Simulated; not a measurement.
# Quasiparticle gap of TeMoS (2H monolayer)

Aim: the quasiparticle gap of TeMoS (2H monolayer), starting from LDA.

Program: an electronic-structure code. Level of theory: LDA, then G0W0 on it, plane waves, PAW. Results are calculated unless marked as measured.

Report form: the programs' logs are mostly left out.

## Step 1: The structure

The cell holds 3 atoms: 1 Mo, 1 S and 1 Te. Its edges and angles: a = 3.293 Å, b = 3.293 Å, c = 29.900 Å, α = 90.0°, β = 90.0°, γ = 120.0°. Vacuum lies along c.

The structure was relaxed with LDA. The runs that relaxed it are not among those shown. Spin-orbit coupling is left out unless a step names it. The Coulomb interaction is cut off across the vacuum.

## Step 2: Bands along the symmetry lines

The cheap functional maps the bands first; the places of the edges decide which points the dearer methods must see.

This step: DFT, LDA, plane waves, PAW; PAW set soft_1.

File input.yaml:

```yaml
crystal:
  lattice:
    - [3.2925139257, 0.0, 0.0]
    - [-1.6462569628, 2.851400702, 0.0]
    - [0.0, 0.0, 29.9]
  atoms:
    - { symbol: Mo, position: [0.3333333333, 0.6666666667, 0.5071447089] }
    - { symbol: S, position: [0.6666666667, 0.3333333333, 0.5560503615] }
    - { symbol: Te, position: [0.6666666667, 0.3333333333, 0.4439496385] }
  periodic: [true, true, false]
kpoints:
  mp_grid: { grid: [6, 6, 1] }
  band_path:
    path:
      - [0, 0, 0]
      - [0.5, 0, 0]
      - [0.3333333333333, 0.3333333333333, 0]
      - [0, 0, 0]
    npoints: 10
hamiltonian:
  xc: lda
  pseudopotentials: { kind: paw, paw: { folder: soft_1 }, xc_functional: pbe }
scf:
  occupations: { method: fermi_dirac, width: 0.02 }
  n_extra_bands: 5
output:
  eigenvalues: true
  write_density: true
  write_potential: true
  elf: true
  volumetric_format: npy
```

Launch:

```
$ dft run input.yaml --threads 4 --pin off --max-ram 17510MiB --backend cpu --events-out ev --progress --plain --runs-dir out
```

Elapsed: 3.3 s, on 4 threads of Arm Neoverse V2, shared host; peak memory 0.51 GiB; 12 s of CPU time.

This step gave:

```yaml
filled_bands: 18
gap: 1.191 eV
valence_top_at: k = (0.050, 0.000, 0.000)
conduction_bottom_at: k = (0.200, 0.200, 0.000)
least_direct_gap: 1.579 eV
cell_height: 29.9 Å
thickness_between_outer_atoms: 3.352 Å
ionisation_potential_top_face: 6.135 eV
electron_affinity_top_face: 4.944 eV
```

The gap is indirect, with the least direct gap 0.39 eV higher.

The electronic bands at the labelled points (eV, zero at the top of the highest nominally filled band):

```
  point  band 15  band 16  band 17  band 18  band 19  band 20  band 21  band 22
      Γ    -2.65    -0.96    -0.96     0.00     2.74     2.74     3.90     3.90
halfway    -2.69    -1.84    -1.11    -0.64     1.44     2.32     2.76     3.77
      M    -3.10    -2.07    -0.76    -0.50     1.80     1.88     3.31     4.00
halfway    -3.25    -2.41    -1.99    -0.37     1.54     2.30     2.96     3.73
      K    -3.44    -3.21    -2.08    -0.36     1.22     2.21     3.06     4.47
halfway    -3.11    -1.78    -1.58    -0.43     1.23     2.03     2.54     3.74
      Γ    -2.65    -0.96    -0.96     0.00     2.74     2.74     3.90     3.90
```

Electrostatic potential energy in the ca plane at fractional y = 0.333, with atoms of S and Te within 0.2 Å of it. With pseudopotentials it is smooth inside the atoms' cores, unlike the true potential.

Ten even steps from '0' (-40 eV) to '9' (1 eV), each cell a mean:
```
99999999999985212578777645799999999999999999
99999999999861252168885100489999999999999999
99999999999851797058883000179999999999999999
99999999999861585168884000289999999999999999
99999999999973111378887312689999999999999999
99999999999987545777677777899999999999999999
99999999999998888876557889999999999999999999
99999999999998888875457899999999999999999999
99999999999988777876667888999999999999999999
```
Columns run along c (16.0 Å, from fractional 0.26 to 0.80 of the cell; values clipped at the 3rd and 97th percentile), rows up along a (3.3 Å). Atoms in or near the plane, at fractional coordinates: S at (0.56, 0.67), Te at (0.44, 0.67).

ELF in the ca plane at fractional y = 0.333, with atoms of S and Te within 0.2 Å of it. It is the smooth field of the valence electrons, not physical close to the nuclei.

Ten even steps from '0' (0.00) to '9' (0.94), each cell a mean:
```
00000000000002467754455322478888742000000000
00000000000014788631135423685589974100000000
00000000000025788510024423660179985200000000
00000000000025788620024423672289975200000000
00000000000013578643345422587799863100000000
00000000000001246655554222357776421000000000
00000000000000012334442233223321000000000000
00000000000000001123331133212110000000000000
00000000000000124555553222235553210000000000
```
Columns run along c (16.0 Å, from fractional 0.21 to 0.74 of the cell), rows up along a (3.3 Å). Atoms in or near the plane, at fractional coordinates: S at (0.56, 0.67), Te at (0.44, 0.67).

## Step 3: The quasiparticle correction

Now the one-shot GW correction: screening in the RPA, then the self-energy of the levels asked for. This step takes PAW set soft_1 files.

This step: G0W0 on LDA, plane waves, PAW; PAW set soft_1.

input.yaml, the sections that differ from step 2:

```yaml
kpoints:
  mp_grid: { grid: [6, 6, 1] }
scf:
  occupations: { method: fixed }
  convergence: { dr2_threshold: 1.0e-10 }
gw:
  n_empty_bands: 414
  ecut_chi: 75.0
  qp_bands: [v2, c2]
  qp_kpoints: band_edges
  screening: { model: contour_deformation }
# crystal, hamiltonian: as in step 2
# output: removed
```

Elapsed: 2.6 min, on 4 threads; peak memory 3.7 GiB; 9.9 min of CPU time.

Numbers from this step:

```
bands summed                                 : 432
plane waves in the screening matrix          : 421
q-points in the mesh                         : 36
G0W0 gap on the mesh                         : 1.904 eV
k of the valence top                         : 0, 0, 0
k of the conduction bottom                   : 0.1667, 0.1667, 0
starting gap on the mesh                     : 1.223 eV
Z at the valence top                         : 0.7080
Z at the conduction bottom                   : 0.7226
least direct G0W0 gap on the computed points : 2.193 eV
```

The gap on the mesh goes from 1.22 eV to 1.90 eV, a correction of +0.68 eV. Between the two edge states, bare exchange in place of the xc potential would open the gap by 5.01 eV, and correlation takes back 4.33 eV. The start differs from the 1.19 eV found before because this mesh misses an edge.

Limits: finite bands, cutoff and mesh; coarse mesh for a sheet; no spin-orbit coupling. v1 is the top filled band, c1 the lowest empty one. Levels before and after the correction, in eV, zero at the valence-band top of each column:

```
           conduction bottom  valence top
Kohn-Sham               1.22         0.00
     G0W0               1.90         0.00
```

```
                        level  occupation  energy (eV)
Kohn-Sham                Γ v2           2       -0.957
Kohn-Sham                Γ v1           2        0.000
Kohn-Sham             Γ c1-c2           0        2.736
Kohn-Sham  (0.167 0.167 0) v2           2       -1.580
Kohn-Sham  (0.167 0.167 0) v1           2       -0.434
Kohn-Sham  (0.167 0.167 0) c1           0        1.229
Kohn-Sham  (0.167 0.167 0) c2           0        2.032
     G0W0                Γ v2           2       -0.762
     G0W0                Γ v1           2        0.000
     G0W0             Γ c1-c2           0        3.395
     G0W0  (0.167 0.167 0) v2           2       -1.710
     G0W0  (0.167 0.167 0) v1           2       -0.417
     G0W0  (0.167 0.167 0) c1           0        1.904
     G0W0  (0.167 0.167 0) c2           0        2.745
```

How the two edges are built up, in eV (the quasiparticle level is the starting level plus Σx plus Σc less Vxc):

```
 run               edge  start      Σx     Σc     Vxc     Z     QP
G0W0        valence top  -5.41  -17.89   0.81  -17.16  0.71  -5.33
G0W0  conduction bottom  -4.18  -13.49  -3.52  -17.77  0.72  -3.43
```

The mesh misses an edge: the LDA gap is 1.22 eV on it and 1.19 eV over path and its own mesh together. Taking the shift of +0.68 eV as rigid gives 1.87 eV for the zone.

## Step 4: What spin-orbit coupling does to the gap

The many-body steps leave out spin-orbit coupling, so its effect is taken from a two-component run, with twice the bands.

This step: DFT, LDA with spin-orbit coupling, plane waves, PAW; PAW set soft_1.

File input.yaml:

```yaml
crystal:
  lattice:
    - [3.2925139257, 0.0, 0.0]
    - [-1.6462569628, 2.851400702, 0.0]
    - [0.0, 0.0, 29.9]
  atoms:
    - { symbol: Mo, position: [0.3333333333, 0.6666666667, 0.5071447089] }
    - { symbol: S, position: [0.6666666667, 0.3333333333, 0.5560503615] }
    - { symbol: Te, position: [0.6666666667, 0.3333333333, 0.4439496385] }
  periodic: [true, true, false]
kpoints:
  mp_grid: { grid: [6, 6, 1] }
  band_path:
    path:
      - [0.0, 0.0, 0.0]
      - [0.5, 0.0, 0.0]
      - [0.3333333333, 0.3333333333, 0.0]
      - [0.05, 0.0, 0.0]
      - [0.2, 0.2, 0.0]
    npoints: 1
hamiltonian:
  xc: lda
  pseudopotentials: { kind: paw_fr, paw: { folder: soft_1 }, xc_functional: pbe }
scf:
  occupations: { method: fermi_dirac, width: 0.02 }
  n_extra_bands: 10
magnetization:
  noncollinear: true
  spin_orbit: true
output:
  eigenvalues: true
```

Wall time 9.9 s (4 threads); peak memory 1.2 GiB.

This step gave:

```
gap                             : 1.165 eV
valence top at                  : k = (0.050, 0.000, 0.000)
conduction bottom at            : k = (0.200, 0.200, 0.000)
least direct gap                : 1.465 eV
cell height                     : 29.9 Å
thickness between outer atoms   : 3.352 Å
ionisation potential (top face) : 6.117 eV
electron affinity (top face)    : 4.951 eV
```

The gap stands −0.03 eV against LDA.

With spin-orbit coupling the LDA gap goes from 1.191 eV to 1.165 eV, a change of −0.026 eV, read at the same corners and edge points and on the mesh. Added to the G0W0 gap, 1.872 eV (1.904 eV on the mesh, less 0.031 eV for edges off it), it gives 1.846 eV.

## Step 5: Summary of results

```yaml
lda_gap: 1.19 eV, indirect
g0w0_gap_on_the_mesh: 1.90 eV, from k = Γ to k = (0.167, 0.167, 0.000)
g0w0_gap_over_the_zone_rigid_shift: 1.87 eV
with_the_spin_orbit_change: 1.85 eV
gw_settings: 6×6×1 mesh, 414 empty bands, screening to 75 eV, PAW set soft_1 files
known_limits: not at the basis limit; coarse mesh for a sheet
```

What this shows: The correction moves the gap on the mesh from 1.22 eV to 1.90 eV (+0.68 eV). The two states that bound the G0W0 gap shift by +0.08 and +0.76 eV on the run's own scale; in a sheet such absolute shifts are far from their band limit. Z is 0.71 and 0.72 at the edges, as usual for well-defined quasiparticles. The GW step took 2.6 min, about 47 times the 3.3 s of the LDA step. The run is at finite bands, cutoff and mesh; with a second rung (185 bands and 41 eV gave 1.89 eV, 432 bands and 75 eV 1.90 eV), a line in one over the bands estimates the limit at 1.91 eV on this mesh. The mesh in the plane is coarse for a sheet; gap and any exciton binding can still move on denser ones.

[Paths, hosts, dates, memory and timing lines, banners, echoed tables and standing remarks are left out of the program output.]

[Logs are printed without paths, hosts, clocks, repeated set-up lines and the standing remarks that a program may print on its own settings, such as how far it seeks lower states.]

[Runs of the session that timed out or met a known fault of the program may be left out.]

[Cells called generated may have been cut or substituted from an entry of the Crystallography Open Database or the Materials Project.]

[Hosts, paths, dates, database ids (printed as entryN), source tags and the programs' standing remarks are cut or masked in the printed files.]
